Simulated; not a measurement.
# Zn in Cu(100), 2x2: scattering by a point defect

Aim: the resistance that Zn in Cu(100), 2x2 adds to the host.

Program: an electronic-structure code. Level of theory: plane-wave DFT, PBE, PAW files; ballistic transport by layer matching (Landauer), zero bias; PAW set soft_1, in the first sound run; inputs show where later runs differ. Results are calculated unless marked as measured.

### Step 1. Starting point

The cell holds 56 atoms: 55 Cu and 1 Zn. Cell: a = 5.112 Å, b = 5.112 Å, c = 25.305 Å, α = 90.0°, β = 90.0°, γ = 90.0°. It derives from Cu. Regions: lead, 32 atoms (32 Cu); scattering region, 24 atoms (23 Cu and 1 Zn). The structure is stacked along c, and the current runs across the ab planes.

### Step 2. Transmission at ideal sites

The defect sits in one plane of the supercell, all atoms on ideal sites; the layers about the cell's end are the lead. The mesh across the current, 10×10, is finer than the density's, because channels open and close sharply across the zone. Energies from -0.1 to 0.1 eV in steps of 0.05 eV are too few for the program's thermal sum, so it prints no conductance; for a metal the transmission near the Fermi level serves, at a fraction of the cost.

input.yaml

```yaml
crystal:
  lattice:
    - [5.1123254594, 0.0, 0.0]
    - [0.0, 5.1123254594, 0.0]
    - [0.0, 0.0, 25.30472]
  atoms:
    - { symbol: Cu, position: [0.0, 0.0, 0.0357142857] }
    - { symbol: Cu, position: [0.0, 0.5, 0.0357142857] }
    - { symbol: Cu, position: [0.5, 0.0, 0.0357142857] }
    - { symbol: Cu, position: [0.5, 0.5, 0.0357142857] }
    - { symbol: Cu, position: [0.25, 0.25, 0.1071428571] }
    - { symbol: Cu, position: [0.25, 0.75, 0.1071428571] }
    - { symbol: Cu, position: [0.75, 0.25, 0.1071428571] }
    - { symbol: Cu, position: [0.75, 0.75, 0.1071428571] }
    - { symbol: Cu, position: [0.0, 0.0, 0.1785714286] }
    - { symbol: Cu, position: [0.0, 0.5, 0.1785714286] }
    - { symbol: Cu, position: [0.5, 0.0, 0.1785714286] }
    - { symbol: Cu, position: [0.5, 0.5, 0.1785714286] }
    - { symbol: Cu, position: [0.25, 0.25, 0.25] }
    - { symbol: Cu, position: [0.25, 0.75, 0.25] }
    - { symbol: Cu, position: [0.75, 0.25, 0.25] }
    - { symbol: Cu, position: [0.75, 0.75, 0.25] }
    - { symbol: Cu, position: [0.0, 0.0, 0.3214285714] }
    - { symbol: Cu, position: [0.0, 0.5, 0.3214285714] }
    - { symbol: Cu, position: [0.5, 0.0, 0.3214285714] }
    - { symbol: Cu, position: [0.5, 0.5, 0.3214285714] }
    - { symbol: Cu, position: [0.25, 0.25, 0.3928571429] }
    - { symbol: Cu, position: [0.25, 0.75, 0.3928571429] }
    - { symbol: Cu, position: [0.75, 0.25, 0.3928571429] }
    - { symbol: Cu, position: [0.75, 0.75, 0.3928571429] }
    - { symbol: Cu, position: [0.0, 0.0, 0.4642857143] }
    - { symbol: Cu, position: [0.0, 0.5, 0.4642857143] }
    - { symbol: Cu, position: [0.5, 0.0, 0.4642857143] }
    - { symbol: Cu, position: [0.5, 0.5, 0.4642857143] }
    - { symbol: Zn, position: [0.25, 0.25, 0.5357142857] }
    - { symbol: Cu, position: [0.25, 0.75, 0.5357142857] }
    - { symbol: Cu, position: [0.75, 0.25, 0.5357142857] }
    - { symbol: Cu, position: [0.75, 0.75, 0.5357142857] }
    - { symbol: Cu, position: [0.0, 0.0, 0.6071428571] }
    - { symbol: Cu, position: [0.0, 0.5, 0.6071428571] }
    - { symbol: Cu, position: [0.5, 0.0, 0.6071428571] }
    - { symbol: Cu, position: [0.5, 0.5, 0.6071428571] }
    - { symbol: Cu, position: [0.25, 0.25, 0.6785714286] }
    - { symbol: Cu, position: [0.25, 0.75, 0.6785714286] }
    - { symbol: Cu, position: [0.75, 0.25, 0.6785714286] }
    - { symbol: Cu, position: [0.75, 0.75, 0.6785714286] }
    - { symbol: Cu, position: [0.0, 0.0, 0.75] }
    - { symbol: Cu, position: [0.0, 0.5, 0.75] }
    - { symbol: Cu, position: [0.5, 0.0, 0.75] }
    - { symbol: Cu, position: [0.5, 0.5, 0.75] }
    - { symbol: Cu, position: [0.25, 0.25, 0.8214285714] }
    - { symbol: Cu, position: [0.25, 0.75, 0.8214285714] }
    - { symbol: Cu, position: [0.75, 0.25, 0.8214285714] }
    - { symbol: Cu, position: [0.75, 0.75, 0.8214285714] }
    - { symbol: Cu, position: [0.0, 0.0, 0.8928571429] }
    - { symbol: Cu, position: [0.0, 0.5, 0.8928571429] }
    - { symbol: Cu, position: [0.5, 0.0, 0.8928571429] }
    - { symbol: Cu, position: [0.5, 0.5, 0.8928571429] }
    - { symbol: Cu, position: [0.25, 0.25, 0.9642857143] }
    - { symbol: Cu, position: [0.25, 0.75, 0.9642857143] }
    - { symbol: Cu, position: [0.75, 0.25, 0.9642857143] }
    - { symbol: Cu, position: [0.75, 0.75, 0.9642857143] }
kpoints:
  mp_grid: { grid: [4, 4, 1] }
hamiltonian:
  xc: pbe
  pseudopotentials: { kind: paw, paw: { folder: soft_1 } }
scf:
  occupations: { method: fermi_dirac, width: 0.1 }
output:
  transmission: { leads: [[0, 4]], kmesh: [10, 10], e_range: [-0.1, 0.1], de: 0.05 }
  write_potential: true
  write_density: true
  volumetric_format: npy
  elf: true
```

Launch:

```bash
$ dft run input.yaml --threads 4 --pin off --max-ram 15360MiB --backend cpu --events-out ev --progress --plain --runs-dir out
```

Numbers of over 12 decimals in the logs are rounded to 6 here.

The program printed:

```text
Engine: dft, x86_64-unknown-linux-gnu
Pseudopotentials: kind: paw
Pseudopotential: Cu, paw, valence charge 19, recommended cutoff 420 eV (normal), soft_1/Cu.paw
Pseudopotential: Zn, paw, valence charge 12, recommended cutoff 420 eV (normal), soft_1/Zn.paw
Functional definition: PBE
  parameter kappa = 0.804
  parameter beta = 0.066725
  exchange = pbe_x(kappa = kappa, mu = beta*pi^2/3)
  correlation = pbe_c(beta = beta)
Crystal: 56 atoms, lattice volume = 661.361 Å³
Basis set: ecut = 420 eV, 12885 PW (Γ)
Bands: 635, of which v1, the nominal top of the filled ones, is band 529 counted from 1 (528 counted from 0)
Symmetry: 16 space group operations
Space group: P4/mmm (ITA 123), of the structure as read, at distance tolerance 8.7e-5 Å
k-points: 6 of 16
Non-local potential: Cu, projectors of the file, l = 0: 3, l = 1: 2, l = 2: 3, l = 3: 1
Non-local potential: Zn, projectors of the file, l = 0: 2, l = 1: 2, l = 2: 3, l = 3: 1
PAW form: soft (Blöchl's): semilocal exchange-correlation on the pseudo side does not see the compensation charge
PAW one-centre angular grid: Cu, 590 points (default); XC on 64 Gauss nodes
PAW one-centre angular grid: Zn, 590 points (default); XC on 64 Gauss nodes
Initial density: superposition of atomic densities (chi_scale 0.1, normalization cell, long waves kept (reshape's long-wave potential 0.79 eV rms))
Initial wavefunctions: pseudopotential atomic-orbital guess
Functional: x = pbe(κ = 0.804, μ = 0.219515), c = pbe(β = 0.066725)
SCF iter   1: F=—  HF=-367764.284712 eV  |F-HF|=—  |Δ(HF+E_count)|=         —  Δρ=2.92e-1  dr2=1.20e3  ethr=3.10e-3  ⟨swp⟩=5.2  Hψ=13472  notcnv=0  defer=30
preconditioner: auto → Kerker (q_TF=auto, 2.950 Å⁻¹)  [metal: Δε(μ)=0.011 eV  Ē_g=9.243 eV  σ=0.100 eV  W_gap=0.03  n_scr=306 (ndim 8)  ℏωp=35.9 eV  f_vac=0.000  D(μ)=30.69/eV (n_scr^D=290)]
SCF iter   2: F=—  HF=-367718.516479 eV  |F-HF|=—  |Δ(HF+E_count)|=    4.58e1  Δρ=9.80e-2  dr2=5.05e2  ethr=3.10e-3  ⟨swp⟩=2.0  Hψ=7204  notcnv=0  defer=458
SCF iter   3: F=—  HF=-367708.748177 eV  |F-HF|=—  |Δ(HF+E_count)|=    9.77e0  Δρ=5.80e-2  dr2=1.81e2  ethr=3.10e-3  ⟨swp⟩=2.0  Hψ=5692  notcnv=0  defer=470
SCF iter   4: F=—  HF=-367704.770660 eV  |F-HF|=—  |Δ(HF+E_count)|=    3.98e0  Δρ=2.29e-2  dr2=1.00e2  ethr=3.10e-3  ⟨swp⟩=2.2  Hψ=5214  notcnv=0  defer=470
SCF iter   5: F=—  HF=-367704.937249 eV  |F-HF|=—  |Δ(HF+E_count)|=   1.67e-1  Δρ=1.01e-2  dr2=3.96e1  ethr=3.10e-3  ⟨swp⟩=2.0  Hψ=4459  notcnv=0  defer=464
SCF iter   6: F=—  HF=-367704.202396 eV  |F-HF|=—  |Δ(HF+E_count)|=   7.35e-1  Δρ=1.30e-2  dr2=6.73e0  ethr=3.10e-3  ⟨swp⟩=2.0  Hψ=3468  notcnv=0  defer=464
SCF iter   7: F=—  HF=-367704.183389 eV  |F-HF|=—  |Δ(HF+E_count)|=   1.90e-2  Δρ=6.77e-3  dr2=8.26e-1  ethr=6.37e-4  ⟨swp⟩=1.8  Hψ=4412  notcnv=0  defer=467
SCF iter   8: F=—  HF=-367704.145447 eV  |F-HF|=—  |Δ(HF+E_count)|=   3.79e-2  Δρ=1.70e-3  dr2=1.00e-1  ethr=7.81e-5  ⟨swp⟩=1.0  Hψ=3339  notcnv=0  defer=467
SCF iter   9: F=—  HF=-367704.149673 eV  |F-HF|=—  |Δ(HF+E_count)|=   4.23e-3  Δρ=4.57e-4  dr2=5.91e-3  ethr=9.50e-6  ⟨swp⟩=1.0  Hψ=3339  notcnv=0  defer=467
SCF iter  10: F=—  HF=-367704.149639 eV  |F-HF|=—  |Δ(HF+E_count)|=   3.49e-5  Δρ=4.33e-4  dr2=5.17e-3  ethr=5.59e-7  ⟨swp⟩=2.5  Hψ=4594  notcnv=0  defer=467
SCF iter  11: F=—  HF=-367704.149493 eV  |F-HF|=—  |Δ(HF+E_count)|=   1.46e-4  Δρ=1.40e-4  dr2=2.73e-4  ethr=4.90e-7  ⟨swp⟩=1.2  Hψ=3341  notcnv=0  defer=467
SCF iter  12: F=—  HF=-367704.149449 eV  |F-HF|=—  |Δ(HF+E_count)|=   4.36e-5  Δρ=5.75e-5  dr2=1.59e-4  ethr=2.58e-8  ⟨swp⟩=2.0  Hψ=5007  notcnv=0  defer=467
SCF iter  13: F=—  HF=-367704.149412 eV  |F-HF|=—  |Δ(HF+E_count)|=   3.71e-5  Δρ=2.11e-5  dr2=2.37e-5  ethr=1.51e-8  ⟨swp⟩=1.2  Hψ=3343  notcnv=0  defer=467
SCF iter  14: F=—  HF=-367704.149687 eV  |F-HF|=—  |Δ(HF+E_count)|=   2.75e-4  Δρ=1.70e-5  dr2=3.77e-6  ethr=2.24e-9  ⟨swp⟩=1.3  Hψ=3346  notcnv=0  defer=467
SCF iter  15: F=—  HF=-367704.149687 eV  |F-HF|=—  |Δ(HF+E_count)|=   1.31e-7  Δρ=8.96e-6  dr2=1.55e-6  ethr=3.57e-10  ⟨swp⟩=2.0  Hψ=4883  notcnv=0  defer=467
SCF iter  16: F=—  HF=-367704.149687 eV  |F-HF|=—  |Δ(HF+E_count)|=   1.14e-7  Δρ=4.06e-6  dr2=6.81e-8  ethr=9.46e-12  ⟨swp⟩=7.2  Hψ=15941  notcnv=0
SCF iter  17: F=-367704.149687 eV  HF=-367704.149687 eV  |F-HF|=1.55e-8  |Δ(HF+E_count)|=   1.54e-8  Δρ=1.19e-6  dr2=2.08e-8  ethr=6.44e-12  ⟨swp⟩=2.0  Hψ=7014  notcnv=0
SCF 1 converged in 17 iterations: F = -367704.149687 eV  dr2 = 2.08e-8
  greatest PAW one-centre occupation: 1.000 electrons in one spin orbital (limit 2), on the Cu atom at site 31 (counted from 0), in its partial waves of l = 0
transmission: 87 of 840 steps passed
transmission: 171 of 840 steps passed
[...]
transmission: 840 of 840 steps passed
SCF converged after 17 iterations
Free energy (F): -367704.149687 eV
Harris-Foulkes:  -367704.149687 eV  (|F-HF|=1.55e-8)
Internal energy: -367703.399136 eV  (E = F + TS)
E sigma→0 (E₀):  -367703.774412 eV
Entropy (-TS):   -0.750551 eV (-13.403 meV/atom)
Fermi energy:    16.368446 eV
--- Per-component energies (eV) ---
  E_band       = -20123.962174
  E_kinetic    = 14547.818816
  E_local      = -250364.535477  (includes V_loc(G=0)·N_el)
  E_nonlocal   = 49749.288860
  E_hartree    = 106036.422638
  E_xc         = -3876.857606
  E_vxc        = -4956.050270  (∫ρ·V_xc dr)
  E_paw        = -101709.679859  (= ΣΔE_a)
  E_vpaw       = -41173.392725  (= ΣTr[D̂ρ^β])
  E_aug_tail   = 0.056323  (compensation charges beyond the density's cutoff)
  E_ewald      = -182085.912830
  E_smearing   = -0.750551  (= −TS)
  E_closure    = -0.000000  (closes the sum)
  Σ components = -367704.149687   (vs F -367704.149687, Δ=0.00e0)
--- Band table (eV; the first three rows and the last of 6) ---
  k-point 0: bands = [... 525 lower, 15.8264, 15.8348, 15.9182, 15.9248, 15.9543, 15.9543, 15.9919, 15.9926, ... 102 higher]
  k-point 1: bands = [... 525 lower, 16.1916, 16.2678, 16.2792, 16.2943, 16.3153, 16.4430, 16.4488, 16.4955, ... 102 higher]
  k-point 2: bands = [... 525 lower, 16.7019, 16.7092, 16.7316, 16.7448, 16.7724, 16.7853, 16.7886, 16.7938, ... 102 higher]
  k-point 5: bands = [... 525 lower, 15.5759, 15.5759, 15.5875, 16.4945, 16.5266, 16.5266, 16.5389, 16.5474, ... 102 higher]
--- Transmission ---
  basis      : 225 plane waves across, 40 finite elements along
  points     : 21, standing for a mesh of 10 x 10
  energies   : 5 from -0.100000 to 0.100000 eV about the Fermi level, 0.050000 eV apart; the leads are filled to 0.000000 eV, and channels, transmission and decay are at 0.000000 eV
  crystal 0  : Cu4, at the sites [0, 4], period 1.8075 Å, over 23.50 Å; its Hamiltonian steps by up to 1.0 meV
    offset         : up to 0.0000 Å between an atom of the period and one for which it stands
    channels       : 3.650000e0 a spin
    conductance    : none, the energies end too early or step too widely for 300 K: set another output.transmission.e_range or a lower de, or, where they end at an eighth of basis.ecutwfc, a higher one
  junction   : crystal 0 to crystal 0, 1.11 to 24.61 Å
    transmission   : 3.499656e0 a spin
    conductance    : none, the energies end too early or step too widely for 300 K: set another output.transmission.e_range or a lower de, or, where they end at an eighth of basis.ecutwfc, a higher one
```

It took 2.9 min on 4 threads of Intel Xeon Platinum 8375C at 2.90GHz (Ice Lake), shared host; peak memory 7.4 GiB; 11 min of CPU time.

This run has no spin polarisation although its electron count is odd.

This step gave:

```yaml
free_energy: -367704.1497 eV
energy_at_zero_smearing: -367703.7744 eV
fermi_energy: 16.37 eV
cell_area: 26.14 Å²
transmission_per_spin_nearest_the_fermi_level: 3.500
open_channels_per_spin_nearest_the_fermi_level: 3.65
step_of_the_lead_s_potential: 1 meV
```

Per spin. The transmission, zone mean by energy, zero at the Fermi level:

| energy (eV) | transmission, zone mean |
| --- | --- |
| -0.1000 | 3.46 |
| -0.0500 | 3.47 |
| 0.0000 | 3.50 |
| 0.0500 | 3.52 |
| 0.1000 | 3.49 |

Per spin. Open channels, zone mean, lead against energy, zero at the Fermi level:

| energy (eV) | open channels, zone mean, lead |
| --- | --- |
| -0.1000 | 3.57 |
| -0.0500 | 3.57 |
| 0.0000 | 3.65 |
| 0.0500 | 3.65 |
| 0.1000 | 3.65 |

Transmission over k1 and k2. At 0.0000 eV from the Fermi level.

Values, 10 rows by 10 columns:
```
3.95 3.96 3.96 3.97 3.91 2.27 3.91 3.97 3.96 3.96
3.96 3.96 3.97 3.97 3.88 3.42 3.88 3.97 3.97 3.96
3.96 3.97 3.97 3.96 2.96 2.00 2.96 3.96 3.97 3.97
3.92 3.91 3.88 2.96 2.77 1.83 2.77 2.96 3.88 3.91
1.99 2.27 3.42 2.00 1.83 1.00 1.83 2.00 3.42 2.27
3.92 3.91 3.88 2.96 2.77 1.83 2.77 2.96 3.88 3.91
3.96 3.97 3.97 3.96 2.96 2.00 2.96 3.96 3.97 3.97
3.96 3.96 3.97 3.97 3.88 3.42 3.88 3.97 3.97 3.96
3.95 3.96 3.96 3.97 3.91 2.27 3.91 3.97 3.96 3.96
3.95 3.95 3.96 3.96 3.92 1.99 3.92 3.96 3.96 3.95
```
Columns: k1 (b1) from -0.5 to 0.4; rows upwards: k2 (b2) from -0.5 to 0.4.

Open channels over k1 and k2. At 0.0000 eV from the Fermi level.

Ten even steps from '_' (1.00) to '@' (4.00):
```
@@@@@@@@@@@@@@@@@@@@
@@@@@@@@@@@@@@@@@@@@
@@@@@@@@**--**@@@@@@
@@@@@@****--****@@@@
--@@@@----__----@@@@
@@@@@@****--****@@@@
@@@@@@@@**--**@@@@@@
@@@@@@@@@@@@@@@@@@@@
@@@@@@@@@@@@@@@@@@@@
@@@@@@@@@@--@@@@@@@@
```
Columns: k1 (b1) from -0.5 to 0.4; rows upwards: k2 (b2) from -0.5 to 0.4.

Electrostatic potential energy in the ca plane at fractional y = 0.250, with atoms of Cu and Zn within 0.2 Å of it. With pseudopotentials it is smooth inside the atoms' cores, unlike the true potential.

Ten even steps from '0' (-53 eV) to '9' (19 eV), each cell a mean:
```
99998899999999889999999988999999998899999999
99974479999997447999999744799999974479999997
99840038999984003899998400389999840038999984
99830037999983002799998300389999830038999983
99962258999985225899998522589999952258999985
99987789999998778999999877899999987789999998
99999999999999999999999999999999999999999999
99998899999999889999999988999999998899999999
99974479999997447999999644699999974479999997
99840038999984003899998400389999840038999984
99830037999983002799998300279999830038999983
99962258999985225899998522589999952258999985
99987789999998778999999877899999987789999998
99999999999999999999999999999999999999999999
```
Columns run along c (16.0 Å, from fractional 0.18 to 0.82 of the cell; values clipped at the 3rd and 97th percentile), rows up along a (5.1 Å). Atoms in or near the plane, at fractional coordinates: Cu at (0.25, 0.25), Cu at (0.25, 0.75), Cu at (0.39, 0.25), Cu at (0.39, 0.75), Zn at (0.54, 0.25), Cu at (0.54, 0.75), Cu at (0.68, 0.25), Cu at (0.68, 0.75).

Valence density in the ca plane at fractional y = 0.250, with atoms of Cu and Zn within 0.2 Å of it. It is the smooth field of the valence electrons, not physical close to the nuclei.

Ten steps, logarithmic in the rise over the least value, from '0' (0 e/Å³) to '9' (42 e/Å³), each cell a mean:
```
00000100000000010000000011000000001100000000
00024420000002442000000244200000024420000002
00148951000015895100001588510000158851000014
00159961000015996100001599610000159961000015
00036741000003663100000366410000036631000013
00012210000001221000000122100000012210000001
00000000000000000000000000000000000000000000
00000100000000010000000000000000001100000000
00024420000002442000000133100000024420000002
00148951000015895100001377410000158851000014
00159961000015996100001488410000159961000015
00036741000003663100000255200000036631000013
00012210000001221000000011100000012210000001
00000000000000000000000000000000000000000000
```
Columns run along c (16.0 Å, from fractional 0.18 to 0.82 of the cell), rows up along a (5.1 Å). Atoms in or near the plane, at fractional coordinates: Cu at (0.25, 0.25), Cu at (0.25, 0.75), Cu at (0.39, 0.25), Cu at (0.39, 0.75), Zn at (0.54, 0.25), Cu at (0.54, 0.75), Cu at (0.68, 0.25), Cu at (0.68, 0.75).

ELF in the ca plane at fractional y = 0.250, with atoms of Cu and Zn within 0.2 Å of it. It is the smooth field of the valence electrons, not physical close to the nuclei.

Values, 8 rows by 16 columns, each cell a mean:
```
0.24 0.18 0.21 0.24 0.24 0.17 0.24 0.24 0.21 0.19 0.25 0.25 0.18 0.22 0.23 0.23
0.22 0.31 0.21 0.24 0.18 0.36 0.19 0.24 0.22 0.30 0.22 0.21 0.34 0.18 0.24 0.18
0.22 0.23 0.19 0.24 0.19 0.25 0.20 0.24 0.19 0.23 0.23 0.22 0.25 0.18 0.24 0.18
0.25 0.21 0.24 0.23 0.26 0.20 0.26 0.24 0.25 0.22 0.25 0.26 0.20 0.25 0.23 0.25
0.24 0.18 0.21 0.24 0.24 0.17 0.24 0.25 0.22 0.19 0.26 0.25 0.18 0.22 0.23 0.23
0.22 0.31 0.21 0.24 0.18 0.36 0.19 0.25 0.10 0.06 0.24 0.21 0.34 0.18 0.24 0.18
0.22 0.23 0.19 0.24 0.19 0.25 0.20 0.25 0.13 0.09 0.25 0.22 0.25 0.18 0.24 0.18
0.25 0.21 0.24 0.23 0.26 0.19 0.26 0.24 0.26 0.23 0.26 0.26 0.20 0.25 0.23 0.25
```
Columns run along c (16.0 Å, from fractional 0.18 to 0.82 of the cell), rows up along a (5.1 Å). Atoms in or near the plane, at fractional coordinates: Cu at (0.25, 0.25), Cu at (0.25, 0.75), Cu at (0.39, 0.25), Cu at (0.39, 0.75), Zn at (0.54, 0.25), Cu at (0.54, 0.75), Cu at (0.68, 0.25), Cu at (0.68, 0.75).

Over the solved energies the transmission per spin lies between 3.46 and 3.52, out of 3.62 channels of the lead on average (up to 3.65).

### Step 3. Resistance at ideal sites

This step: plane-wave DFT, PBE, PAW files; ballistic transport by layer matching (Landauer), zero bias; area resistance of the defect plane and resistivity an atomic per cent; PAW set soft_1.

This step gave:

```
area resistance                                                                                 : 0.03341 fΩ m²
T over the leads' mean channel count                                                            : 0.9654
resistivity per at.% scaled from this dense plane, with the factor 3/4 for isotropic scattering : 0.5546 µΩ cm
```

Averaged over the energies near the Fermi level, 96.5 % of the channels pass, which makes 0.0334 fΩ m².

By hand, with T and the leads' channels N averaged over the energies near the Fermi level: RA = A (h/2e²)(1/T − 1/N) = 26.14×10⁻²⁰ m² × 12 906 Ω × (1/3.498 − 1/3.623) = 0.0334 fΩ m². Per atomic per cent: RA × A / V_atom × 0.01 × 3/4 = 0.555 µΩ cm, with the host's V_atom = 11.81 Å³.

(Part 1 of 3 ends here.)

[Logs are printed without paths, hosts, clocks, repeated set-up lines and the standing remarks that a program may print on its own settings, such as how far it seeks lower states.]

[Hosts, paths, dates, database ids (printed as entryN), source tags and the programs' standing remarks are cut or masked in the printed files.]
